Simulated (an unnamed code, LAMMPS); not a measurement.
# Rapidly quenched Si24Mg76 (at. %) (110 atoms): cheaper and dearer calculations compared, part 2 of 2

One fixed geometry of rapidly quenched Si24Mg76 (at. %) (110 atoms) is solved on a ladder of settings. A setting counts as converged where the r.m.s. difference of forces stays under 1 % of the r.m.s. force.

unnamed code; Kohn-Sham DFT, PBE, PAW (set soft_2), plane waves.

The cell: 26 Si and 84 Mg. The quench rate of 5 K/ps far exceeds what a furnace or splat quench reaches. The starting topology of bonds comes from the classical model. Only the Γ point is sampled in the main run, in a cell whose shortest periodic width is 14 Å.

So far. Step 8 (Functional LDA): Forces differ from the reference by 38 meV/Å r.m.s., 13 % of their size; the pressure by -2.1 GPa. Step 9 (Cutoff 500 eV): Forces differ from the reference by 0.032 meV/Å r.m.s., 0.011 % of their size, well within a tolerance of 1 %; the energy by -0.16 meV/atom.

## 11. What the reference run shows

With the settings judged, the reference run is read for its physics.

Neighbours are counted within 3.73 Å (Mg-Mg), 3.35 Å (Mg-Si), cutoffs set anew for this text.

Length of the force by element and coordination:

```
element  coordination  atoms  mean length of the force (eV/Å)  spread  least   most
     Mg           all     84                            0.458   0.206  0.135   1.08
     Mg             8      2                            0.705   0.305  0.401   1.01
     Mg             9     17                            0.419   0.189  0.230  0.955
     Mg            10     22                            0.558   0.235  0.162   1.08
     Mg            11     25                            0.429   0.165  0.201  0.873
     Mg            12     18                            0.383   0.146  0.135  0.649
     Si           all     26                            0.505   0.278  0.123   1.23
     Si             7      2                            0.641   0.247  0.394  0.888
     Si             8      8                            0.616   0.245  0.264  0.991
     Si             9     13                            0.488   0.271  0.240   1.23
     Si            10      2                            0.125  0.0018  0.123  0.127
     Si            11      1                            0.342       0  0.342  0.342
```

States in the cell by windows of 1 eV, zero at the Fermi level; the larger projections on atomic orbitals stand beside the total:

```csv
from (eV),to (eV),total,Mg s,Si p,Si s
-14,-10,0.0,0.0,0.0,0.0
-10,-9,2.0,0.9,0.1,1.1
-9,-8,17.5,5.9,0.6,10.9
-8,-7,27.6,5.8,1.0,20.5
-7,-6,5.0,0.6,0.4,3.8
-6,-5,8.8,5.7,2.4,0.5
-5,-4,34.2,16.4,14.1,2.9
-4,-3,45.0,18.4,22.1,2.4
-3,-2,36.3,13.0,18.2,1.6
-2,-1,49.7,11.9,27.9,2.1
-1,0,45.7,14.4,16.7,1.6
0,1,54.2,17.8,12.0,1.2
1,2,52.8,14.1,10.0,0.8
2,3,58.6,11.1,7.5,0.7
```

The stored curve holds about 272 of the 944 electrons; the rest, give or take the few that broadening carries across the Fermi level, lie in deeper levels below its range.

The levels nearest the highest filled one (over half full), pooled over k-points and spins:

```csv
level less the highest filled one (eV),occupation
-0.167,2.06
-0.106,2.04
-0.0713,1.95
-0.052,1.86
-0.0256,1.68
0,1.44
0.0602,0.784
0.118,0.244
0.148,0.07
0.163,0.012
0.195,-0.055
0.200,-0.06
```

Electrostatic potential energy in the bc plane at fractional x = 0.478, with atoms of Si and Mg within 0.2 Å of it. With pseudopotentials it is smooth inside the atoms' cores, unlike the true potential.

Values in eV, 13 rows by 16 columns, each cell a mean:
```
  4   6   6   7   7  -5 -40  -8   7   5   4   6   6   7   8   5
  6   7   6   6   5   5   2   3   6   6   6   7   7   8   2  -3
  6   8   7  -8 -31  -1   4 -22 -23   4   8   6   3   5   4   0
  6   6   7  -4 -21   1   5 -13 -14   5   7   6   4   5   5   6
  7   6   7   2   4   8   7   5   6   6   1   3   7  -2  -9   5
 -1   6   0 -40 -23   5  -9 -27   2   6   4   5   6   4   3   2
-40   1   5 -12  -4   6  -6 -18   0 -17 -12   6   6   6   6 -19
 -2   6   8   6  -9  -8   5   7   3 -32 -23   5   6   7   8   2
  8   8   8   4 -24 -23   5   8   7   5   5  -9 -21   3   8   8
  8   4   5   7   5   5   5   6   6   6   6 -10 -22   3   8   9
  7   6   7   8   8   1 -30  -8   6   5   7   7   6   8   9   8
-13   2   8   8   8   5 -10   0   2  -6   3   7   6   7   7   0
-40  -4   8   8   8   3 -11   2   5   1   5   7   5   6   7 -11
```
Columns run along b (13.6 Å; values clipped at the 3rd and 97th percentile), rows up along c (13.6 Å). Atoms in or near the plane, at fractional coordinates: Si at (0.23, 0.56), Si at (0.61, 0.44), Mg at (0.27, 0.77), Mg at (0.40, 0.97), Mg at (0.49, 0.77), Mg at (0.01, 0.49), Mg at (0.02, 0.05).

Valence density in the bc plane at fractional x = 0.478, with atoms of Si and Mg within 0.2 Å of it. It is the smooth field of the valence electrons, not physical close to the nuclei.

Values in e/Å³, 13 rows by 16 columns, each cell a mean:
```
 0  0  0  0  0  0  9  1  0  0  0  0  0  0  0  0
 0  0  0  0  0  0  0  0  0  0  0  0  0  0  0  0
 0  0  0  1  7  0  0  4  5  0  0  0  0  0  0  0
 0  0  0  1  4  0  0  2  2  0  0  0  0  0  0  0
 0  0  0  0  0  0  0  0  0  0  0  0  0  0  0  0
 0  0  0  0  0  0  1  4  0  0  0  0  0  0  0  0
 9  0  0  0  0  0  1  3  0  0  0  0  0  0  0  2
 0  0  0  0  1  1  0  0  0  0  0  0  0  0  0  0
 0  0  0  0  4  4  0  0  0  0  0  1  3  0  0  0
 0  0  0  0  0  0  0  0  0  0  0  1  3  0  0  0
 0  0  0  0  0  0  0  0  0  0  0  0  0  0  0  0
 2  0  0  0  0  0  0  0  0  0  0  0  0  0  0  0
11  0  0  0  0  0  1  0  0  0  0  0  0  0  0  1
```
Columns run along b (13.6 Å), rows up along c (13.6 Å). Atoms in or near the plane, at fractional coordinates: Si at (0.23, 0.56), Si at (0.61, 0.44), Mg at (0.27, 0.77), Mg at (0.40, 0.97), Mg at (0.49, 0.77), Mg at (0.01, 0.49), Mg at (0.02, 0.05).

## 12. Local order

These statistics describe the geometry on which the runs were made.

Density 1.82 g/cm³, 23.05 Å³ an atom.

g(r), total and by pair (bins of 0.1 Å):

| r (Å) | total | Mg-Mg | Mg-Si | Si-Si |
| --- | --- | --- | --- | --- |
| 2.45 | 0.00 | 0.00 | 0.00 | 0.00 |
| 2.55 | 0.15 | 0.00 | 0.42 | 0.00 |
| 2.65 | 0.56 | 0.00 | 1.56 | 0.00 |
| 2.75 | 1.14 | 0.15 | 2.92 | 0.00 |
| 2.85 | 2.55 | 0.91 | 5.58 | 0.00 |
| 2.95 | 3.29 | 1.71 | 6.14 | 1.37 |
| 3.05 | 3.32 | 2.94 | 4.35 | 0.65 |
| 3.15 | 2.62 | 3.16 | 2.05 | 0.61 |
| 3.25 | 1.99 | 2.82 | 0.96 | 0.00 |
| 3.35 | 1.70 | 2.56 | 0.41 | 1.06 |
| 3.45 | 1.15 | 1.87 | 0.08 | 0.51 |
| 3.55 | 0.77 | 1.04 | 0.37 | 0.47 |
| 3.65 | 0.45 | 0.52 | 0.28 | 0.88 |
| 3.75 | 0.41 | 0.53 | 0.19 | 0.43 |
| 3.85 | 0.63 | 0.73 | 0.44 | 0.81 |
| 3.95 | 0.56 | 0.52 | 0.59 | 0.77 |
| 4.05 | 0.55 | 0.77 | 0.17 | 0.73 |
| 4.15 | 0.43 | 0.43 | 0.27 | 1.39 |
| 4.25 | 0.65 | 0.60 | 0.56 | 1.66 |
| 4.35 | 0.63 | 0.69 | 0.54 | 0.63 |
| 4.45 | 0.66 | 0.78 | 0.37 | 1.20 |
| 4.55 | 0.81 | 1.08 | 0.40 | 0.57 |
| 4.65 | 0.82 | 0.85 | 0.64 | 1.66 |
| 4.75 | 0.71 | 0.66 | 0.74 | 1.06 |
| 4.85 | 1.02 | 0.95 | 0.98 | 2.04 |
| 4.95 | 1.08 | 1.03 | 1.09 | 1.45 |
| 5.05 | 1.06 | 0.96 | 1.16 | 1.40 |
| 5.15 | 1.33 | 1.29 | 1.29 | 2.03 |
| 5.25 | 1.09 | 1.08 | 0.97 | 1.96 |
| 5.35 | 1.43 | 1.66 | 1.13 | 1.04 |
| 5.45 | 1.17 | 1.19 | 1.18 | 0.81 |
| 5.55 | 1.03 | 0.98 | 0.99 | 1.74 |
| 5.65 | 1.05 | 0.68 | 1.56 | 1.69 |
| 5.75 | 1.18 | 1.09 | 1.45 | 0.36 |
| 5.85 | 1.24 | 1.14 | 1.38 | 1.40 |
| 5.95 | 1.17 | 1.04 | 1.36 | 1.35 |
| 6.05 | 1.09 | 1.00 | 1.24 | 1.14 |
| 6.15 | 1.28 | 1.24 | 1.49 | 0.32 |
| 6.25 | 1.02 | 1.14 | 0.94 | 0.30 |
| 6.35 | 1.04 | 1.13 | 0.94 | 0.74 |
| 6.45 | 0.71 | 0.74 | 0.78 | 0.00 |
| 6.55 | 0.85 | 0.85 | 0.95 | 0.28 |
| 6.65 | 0.81 | 0.81 | 0.79 | 0.94 |
| 6.75 | 0.76 | 0.79 | 0.77 | 0.39 |

Bonds by pair of elements; cutoffs follow the first minimum of g(r), held within bounds set by covalent radii, and pairs that aren't listed don't count as bonded (cutoffs were set anew for this text, so counts can differ from the run's own analysis):

| pair A-B | cutoff (Å) | bonds | mean length (Å) | spread (Å) | shortest (Å) | B about A | A about B |
| --- | --- | --- | --- | --- | --- | --- | --- |
| Mg-Mg | 3.73 | 327 | 3.25 | 0.215 | 2.7 | 7.79 | 7.79 |
| Mg-Si | 3.35 | 226 | 2.95 | 0.159 | 2.58 | 2.69 | 8.69 |

How many atoms have how many bonded neighbours:

| element | mean | 7 | 8 | 9 | 10 | 11 | 12 |
| --- | --- | --- | --- | --- | --- | --- | --- |
| Mg | 10.5 | 0 | 2 | 17 | 22 | 25 | 18 |
| Si | 8.69 | 2 | 8 | 13 | 2 | 1 | 0 |

First main peaks of g(r), for some of the pairs, lie near 3.2 Å (Mg-Mg) and 2.9 Å (Mg-Si). With the cutoffs above, 30 % of Mg atoms have 11 and 50 % of Si atoms have 9 bonded neighbours.

The surroundings of Si18, which has 7 bonded neighbours where the commonest count for Si is 9, nearest first, numbered as they follow in the input and with coordinates relative to it.

| atom | x | y | z | distance (Å) | bonds | Fx | Fy | Fz (eV/Å) |
| --- | --- | --- | --- | --- | --- | --- | --- | --- |
| Si18 | 0.00 | 0.00 | 0.00 | 0.00 | 7 | -0.23 | -0.64 | -0.57 |
| Mg35 | -1.02 | 2.43 | 0.58 | 2.70 | 9 | -0.23 | -0.31 | 0.17 |
| Mg59 | -2.53 | 0.19 | -1.27 | 2.84 | 11 | -0.26 | -0.04 | 0.08 |
| Si11 | -1.91 | -2.14 | 0.43 | 2.90 | 9 | 0.56 | 0.07 | 0.10 |
| Mg29 | -0.31 | -0.91 | 2.77 | 2.93 | 10 | -0.59 | -0.48 | -0.26 |
| Mg42 | 1.58 | 2.29 | -1.04 | 2.97 | 10 | -0.36 | 0.08 | -0.19 |
| Mg68 | 0.93 | -2.78 | 0.61 | 2.99 | 12 | -0.15 | -0.34 | -0.20 |
| Mg70 | 2.88 | -0.80 | -0.67 | 3.06 | 11 | -0.26 | -0.17 | -0.26 |
| Mg36 | -0.41 | -2.06 | -2.25 | 3.07 | 12 | 0.07 | 0.10 | 0.30 |
| Si3 | 2.27 | -0.70 | 2.01 | 3.11 | 8 | 0.85 | -0.36 | -0.23 |

The column of bonds counts only the pairs Mg-Mg within 3.73 Å, Mg-Si within 3.35 Å; other neighbours, such as metal atoms beside each other in a compound, aren't counted, and periodic images can show an atom twice.

## 13. Outcome

* free energy per atom: -1619.2117 eV/atom
* pressure: -1.998 GPa
* r.m.s. force component: 0.3005 eV/Å
* wall time of the 7 DFT runs: 18 min

What this shows: Tightening the reference moves its forces by 0.011 % with a cutoff of 500 eV and 27 % with the k-mesh 2×2×2, so it isn't converged in k-sampling. Dispersion D4 (1.5 %) is in doubt, since the dispersion model switches parameters near this geometry. Among the changes of functional, dispersion, potentials or spin set against this reference that can be judged, functional BLYP moves the forces most, by 54 meV/Å r.m.s. (18 %). Left aside here: spin polarised (0.004 meV/Å) and dispersion D4 (4.6 meV/Å).

Counting bands leaves a spacing of only 0.060 eV (at Γ alone), which the smearing bridges: 7 levels are partly filled by over 2 %, so a gap, if any, is small at this level. With the cutoffs above, 30 % of Mg atoms have 11 and 50 % of Si atoms have 9 bonded neighbours.

**Limits.** In the spin-polarised runs the search for a state of lower energy was switched off. The force components of 0.30 eV/Å r.m.s. come partly from thermal motion and partly from the difference between the classical potential and DFT. The pressure of -2.0 GPa is that of one thermal frame, in which the classical model's bond lengths enter as well as the volume, without the kinetic term.

Wall times in the study that this comes from, which may hold more runs than are used here (Mg42Si13, 110 atoms), on shared hosts:

| program | run | level | k-mesh | cutoff | hardware | wall time |
| --- | --- | --- | --- | --- | --- | --- |
| unnamed code | SCF and DOS | PBE | 1×1×1 | 420 eV | 4 threads of Arm Neoverse V1 | 60 s |
| unnamed code | SCF and DOS | PBE, spin-polarised | 1×1×1 | 420 eV | 4 threads of Arm Neoverse V1 | 97 s |
| unnamed code | SCF and DOS | PBE | 2×2×2 | 420 eV | 4 threads of Arm Neoverse V1 | 11 min |
| unnamed code | SCF and DOS | PBE+D4 | 1×1×1 | 420 eV | 4 threads of Arm Neoverse V1 | 57 s |
| unnamed code | SCF and DOS | BLYP | 1×1×1 | 420 eV | 4 threads of Arm Neoverse V1 | 61 s |
| unnamed code | SCF and DOS | LDA | 1×1×1 | 420 eV | 4 threads of Arm Neoverse V1 | 56 s |
| unnamed code | SCF and DOS | PBE | 1×1×1 | 500 eV | 4 threads of Arm Neoverse V1 | 73 s |

[Logs are printed without paths, hosts, clocks, repeated set-up lines and the standing remarks that a program may print on its own settings, such as how far it seeks lower states.]

[Hosts, paths, dates, database ids (printed as entryN), source tags and the programs' standing remarks are cut or masked in the printed files.]
